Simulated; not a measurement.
# PdPtS2 (built on the sites of a database entry of PtS): phonon inputs changed, part 3 of 3

Which inputs matter for the phonons of PdPtS2 (built on the sites of a database entry of PtS), and which break the run?

DFT PBEsol, scalar-relativistic, plane waves, PAW.

So far, highest frequency on the path or at a solved wavevector (cm⁻¹): step 3 (the dispersion) 445.

The structure was built from a prototype and need not be the compound's stable phase.

### 4. Test: Methfessel-Paxton smearing 0.05 eV

The change under test: Methfessel-Paxton smearing 0.05 eV. Smearing changes how the states near the Fermi level or the gap screen a displacement.

The input, input.yaml:

```yaml
crystal:
  lattice:
    - [3.4661431725, 0.0, 0.0]
    - [0.0, 3.4824115107, 0.0]
    - [0.0, 0.0, 6.0837171481]
  atoms:
    - { symbol: Pt, position: [0.0, 0.5, 0.0] }
    - { symbol: Pd, position: [0.5, 0.0, 0.5] }
    - { symbol: S, position: [0.0, 0.0, 0.2480283609] }
    - { symbol: S, position: [0.0, 0.0, 0.7519716391] }
kpoints:
  mp_grid: { grid: [12, 12, 8] }
hamiltonian:
  xc: pbesol
scf:
  occupations: { method: methfessel_paxton, width: 0.05 }
output:
  eigenvalues: true
phonons:
  method: dfpt
  qmesh: [2, 2, 2]
  temperatures: { t_max: 1000, t_step: 50 }
  qpath:
    path:
      - [[0.0, 0.0, 0.0], [0.5, 0.0, 0.0], [0.5, 0.5, 0.0], [0.0, 0.5, 0.0], [0.0, 0.0, 0.0], [0.0, 0.0, 0.5], [0.5, 0.0, 0.5], [0.5, 0.5, 0.5], [0.0, 0.5, 0.5], [0.0, 0.0, 0.5]]
      - [[0.5, 0.0, 0.0], [0.5, 0.0, 0.5]]
      - [[0.0, 0.5, 0.0], [0.0, 0.5, 0.5]]
      - [[0.5, 0.5, 0.0], [0.5, 0.5, 0.5]]
    npoints: 10
```

Launch:

```console
$ dft run input.yaml --threads 8 --pin off --max-ram 14336MiB --backend cpu --events-out ev --progress --plain --runs-dir out
```

Numbers of over 12 decimals in the logs are rounded to 6 here.

The program printed:

```text
[...]
Crystal: 4 atoms, lattice volume = 73.434 Å³
Basis set: ecut = 420 eV, 1417 PW (Γ), exchange–correlation on 48×48×90 points (8 copies of the dense FFT grid, shifted against one another)
Bands: 29, of which v1, the nominal top of the filled ones, is band 24 counted from 1 (23 counted from 0)
Symmetry: 8 space group operations
k-points: 245 of 1152
[...]
SCF iter   1: F=—  HF=-21062.020521 eV  |F-HF|=—  |Δ(HF+E_count)|=         —  Δρ=8.40e-3  dr2=5.58e-2  ethr=1.77e-3  ⟨swp⟩=5.9  Hψ=30868  notcnv=0
[...]
SCF iter  10: F=-21062.008878 eV  HF=-21062.008878 eV  |F-HF|=3.64e-12  |Δ(HF+E_count)|=  2.04e-10  S|Δr|=    0.00e0  Δρ=6.23e-8  dr2=1.20e-12  ethr=1.00e-12  ⟨swp⟩=8.5  Hψ=38312  notcnv=0
SCF 1 converged in 10 iterations: F = -21062.008878 eV  dr2 = 1.20e-12
[...]
SCF iter   4: F=-21062.008878 eV  HF=-21062.008878 eV  |F-HF|=0.00e0  |Δ(HF+E_count)|=  3.64e-12  S|Δr|=    0.00e0  Δρ=8.41e-8  dr2=4.89e-12  ethr=1.00e-12  ⟨swp⟩=2.8  Hψ=16550  notcnv=0
SCF 2 converged in 4 iterations: F = -21062.008878 eV  dr2 = 4.89e-12
k-points: 580 of 1152 (irreducible under 1 space group operation, time reversal used)
[...]
SCF iter   6: F=-21062.008913 eV  HF=-21062.008913 eV  |F-HF|=2.55e-11  |Δ(HF+E_count)|=  2.47e-10  Δρ=5.65e-7  dr2=6.01e-11  ethr=1.00e-12  ⟨swp⟩=7.1  Hψ=71629  notcnv=0
SCF 3 converged in 6 iterations: F = -21062.008913 eV  dr2 = 6.01e-11
[...]
Bands: 25, of which v1, the nominal top of the filled ones, is band 24 counted from 1 (23 counted from 0)
k-points: 600
[...]
Eigensolver: Dense (600 Hₖ)
SCF iter   1: F=—  HF=-21061.996874 eV  |F-HF|=—  |Δ(HF+E_count)|=         —  Δρ=2.65e-4  dr2=8.87e-6  ethr=1.00e-1
[...]
SCF iter   5: F=-21061.996875 eV  HF=-21061.996875 eV  |F-HF|=1.52e-9  |Δ(HF+E_count)|=   2.49e-8  Δρ=9.60e-6  dr2=2.22e-8  ethr=5.67e-10
SCF 1 converged in 5 iterations: F = -21061.996875 eV  dr2 = 2.22e-8
[...]
SCF converged after 10 iterations
[...]
Free energy (F): -21062.008878 eV
[...]
Internal energy: -21062.008970 eV  (E = F + TS)
E sigma→0 (E₀):  -21062.008901 eV
Entropy (-TS):   0.000092 eV (0.023 meV/atom)
Fermi energy:    11.665906 eV
[...]
--- Band table (eV; the first three rows and the last of 245) ---
  k-point 0: bands = [... 20 lower, 9.4394, 9.7403, 9.9709, 10.5097, 14.6472, 15.1125, 15.5682, 17.0303, ... 1 higher]
  k-point 1: bands = [... 20 lower, 9.7748, 9.9229, 9.9327, 10.3727, 14.4085, 14.8614, 15.7856, 17.0975, ... 1 higher]
  k-point 2: bands = [... 20 lower, 9.7932, 10.0907, 10.3108, 10.5623, 13.8303, 14.2922, 16.2981, 17.2676, ... 1 higher]
  k-point 244: bands = [... 20 lower, 10.3246, 10.7566, 11.1534, 11.5046, 12.6345, 13.5817, 14.7527, 15.2679, ... 1 higher]
[...]
ASR residual: 7.291e-5 → 0.000e0 eV/Å²; symmetrization residual: 7.750e-6 eV/Å²
  ASR residual per site (eV/Å²): 4.35e-5 7.29e-5 2.08e-5 2.08e-5
[...]
ε∞ (high-frequency dielectric tensor):
       15.259245     0.000000    -0.000000
        0.000000    14.018681    -0.000000
       -0.000000    -0.000000    27.387710
[...]
Born effective charges Z* (e; rows j = field, columns β = displacement):
    site 0:
        -2.39695    0.00000   -0.00000
         0.00000    0.60266    0.00000
        -0.00000   -0.00000   -1.61875
    site 1:
         0.93882    0.00000    0.00000
         0.00000   -1.41837   -0.00000
        -0.00000   -0.00000    0.33188
    site 2:
         0.72907   -0.00000    0.00000
        -0.00000    0.40786    0.00000
         0.00000    0.00000    0.64343
    site 3:
         0.72907   -0.00000    0.00000
        -0.00000    0.40786    0.00000
         0.00000    0.00000    0.64343
  Z* charge neutrality: 2.870e-3 e pre-enforcement
[...]
optical modes at Γ without the LO–TO term, one row a degenerate level:
      ω (cm⁻¹)  modes    IR ((D/Å)²/amu)
        110.96      1             1.2025
        111.75      1             0.5025
        187.56      1             0.3155
        291.02      1             0.0000
        320.50      1             0.0000
        391.37      1             0.2160
        398.89      1             0.6141
        404.27      1             0.4331
        446.45      1             0.0000
  optical modes at Γ + LO–TO along q̂ = [1.0000, 0.0000, 0.0000]:
      ω (cm⁻¹)  modes    IR ((D/Å)²/amu)
        111.75      1             0.5025
        120.78      1             1.1892
        187.56      1             0.3155
        291.02      1             0.0000
        320.50      1             0.0000
        391.37      1             0.2160
        398.89      1             0.6141
        405.30      1             0.4464
        446.45      1             0.0000
  optical modes at Γ + LO–TO along q̂ = [0.0000, 1.0000, 0.0000]:
      ω (cm⁻¹)  modes    IR ((D/Å)²/amu)
        110.96      1             1.2025
        116.30      1             0.4992
        187.56      1             0.3155
        291.02      1             0.0000
        320.50      1             0.0000
        391.95      1             0.2193
        398.89      1             0.6141
        404.27      1             0.4331
        446.45      1             0.0000
  optical modes at Γ + LO–TO along q̂ = [0.0000, 0.0000, 1.0000]:
      ω (cm⁻¹)  modes    IR ((D/Å)²/amu)
        110.96      1             1.2025
        111.75      1             0.5025
        188.44      1             0.3122
        291.02      1             0.0000
        320.50      1             0.0000
        391.37      1             0.2160
        399.70      1             0.6174
        404.27      1             0.4331
        446.45      1             0.0000
--- Phonons (arbitrary-q DFPT): 8 irreducible q on the 2×2×2 mesh ---
[...]
interpolated dispersion: 125 rows × 12 modes
[...]
```

Elapsed: 8.3 min, on 8 threads of Arm Neoverse V2, shared host; peak memory 5.1 GiB.

This step gave:

```
gap on the k-mesh                                          : 0.02385 eV
sum-rule residual before enforcement                       : 7.29e-5 eV/Å²
miss of the charge sum rule                                : 0.002870 e
estimated error of the dielectric tensor                   : 0.6459
estimated error of the Born charges                        : 0.1866 e
highest frequency on the path or at a solved wavevector    : 446.4 cm⁻¹
highest optical mode at the zone centre (no LO-TO term)    : 446.4 cm⁻¹
lowest optical zone-centre mode                            : 111.0 cm⁻¹
mean high-frequency dielectric constant                    : 18.89
largest Born charge (third of the trace)                   : -1.138 e
top of the zone-centre spectrum with the field             : 446.4 cm⁻¹
lowest mode on the q mesh (acoustic modes at Γ apart)      : 19.39 cm⁻¹
zero-point energy per atom                                 : 45.72 meV
heat capacity at 300 K                                     : 21.7 J/(mol atoms K)
vibrational entropy at 300 K                               : 27.68 J/(mol atoms K)
edges of the widest gap between branches, on path and mesh : 216.5, 291 cm⁻¹
```

Frequencies (cm⁻¹) solved at each irreducible wavevector; negative means imaginary. Frequencies by wavevector, by row:

```
q in reciprocal lattice units  star  mode 1  mode 2  mode 3  mode 4  mode 10  mode 11  mode 12
                        0 0 0     1       0       0       0     111    398.9    404.3    446.4
                     0 0 -0.5     1    26.7    36.3      83   106.7    359.6    411.4    435.5
                     0 -0.5 0     1    44.6      92    96.2   113.8    388.4    409.2    421.1
                  0 -0.5 -0.5     1    47.9      84   102.9     140    398.7      399    416.7
                     -0.5 0 0     1    35.9    70.9   104.7   111.5    372.2    388.8    432.8
                  -0.5 0 -0.5     1    23.2    68.3   101.7   122.7    389.6    407.1    412.6
                  -0.5 -0.5 0     1    19.4     123   137.7     169    374.9    377.4    415.5
               -0.5 -0.5 -0.5     1    64.9    92.8   126.1   152.2    381.1    385.1    406.4
```

Patterns of degenerate modes are one choice out of their space. The modes at Γ (shares of kinetic energy by element, %):

```
mode  frequency (cm⁻¹)  symmetry  Pt %  Pd %  S %
   1               0.0  acoustic    53    29   18
   2               0.0  acoustic    53    29   18
   3               0.0  acoustic    53    29   18
   4             111.0       B3u    45    47    8
   5             111.8       B2u    31    68    1
   6             187.6       B1u    40    59    1
   7             291.0       B2g     0     0  100
   8             320.5       B3g     0     0  100
   9             391.4       B2u    16     3   81
  10             398.9       B1u     7    12   81
  11             404.3       B3u     2    23   75
  12             446.4        Ag     0     0  100
```

With Methfessel-Paxton smearing 0.05 eV the modes on the same q mesh, paired by rank, move by up to 2.3 cm⁻¹.

### 5. Summary of results

```yaml
highest_optical_mode_at_the_zone_centre_no_lo_to_term_base: 445 cm⁻¹
lowest_optical_zone_centre_mode_base: 111 cm⁻¹
highest_optical_mode_at_the_zone_centre_no_lo_to_term_methfessel_paxton_smearing_0p05_ev: 446 cm⁻¹
lowest_optical_zone_centre_mode_methfessel_paxton_smearing_0p05_ev: 111 cm⁻¹
```

In words: With Methfessel-Paxton smearing 0.05 eV the modes on the same q mesh, paired by rank, move by up to 2.3 cm⁻¹. The q mesh stands for a supercell only 6.9 Å across, so branches between the solved wavevectors are rough. With no gap, or one that is small against the smearing, the frequencies hang on the k mesh and the smearing, most of all near Kohn anomalies. The program warns that the interpolation holds no quadrupole term, so branches close to Γ can be off in this crystal. In at least one run the field response is not settled by the k meshes in reach, so its dielectric tensor, Born charges and longitudinal modes are rough. The program warns that the k mesh may not settle the response. A semilocal functional can close a gap that the real compound would have, so the metallic treatment may be an artefact of the level. Spin-orbit coupling is left out, which can matter for the heavy elements here. A phonon run warned that its eigensolver left some bands unconverged in a pass. The starting cell was built on a prototype and not taken from a measurement, so the phase need not exist. These are harmonic frequencies at zero temperature: anharmonic shifts, linewidths and thermal expansion are left out.

[Logs are printed without paths, hosts, clocks, repeated set-up lines and the standing remarks that a program may print on its own settings, such as how far it seeks lower states.]

[Hosts, paths, dates, database ids (printed as entryN), source tags and the programs' standing remarks are cut or masked in the printed files.]
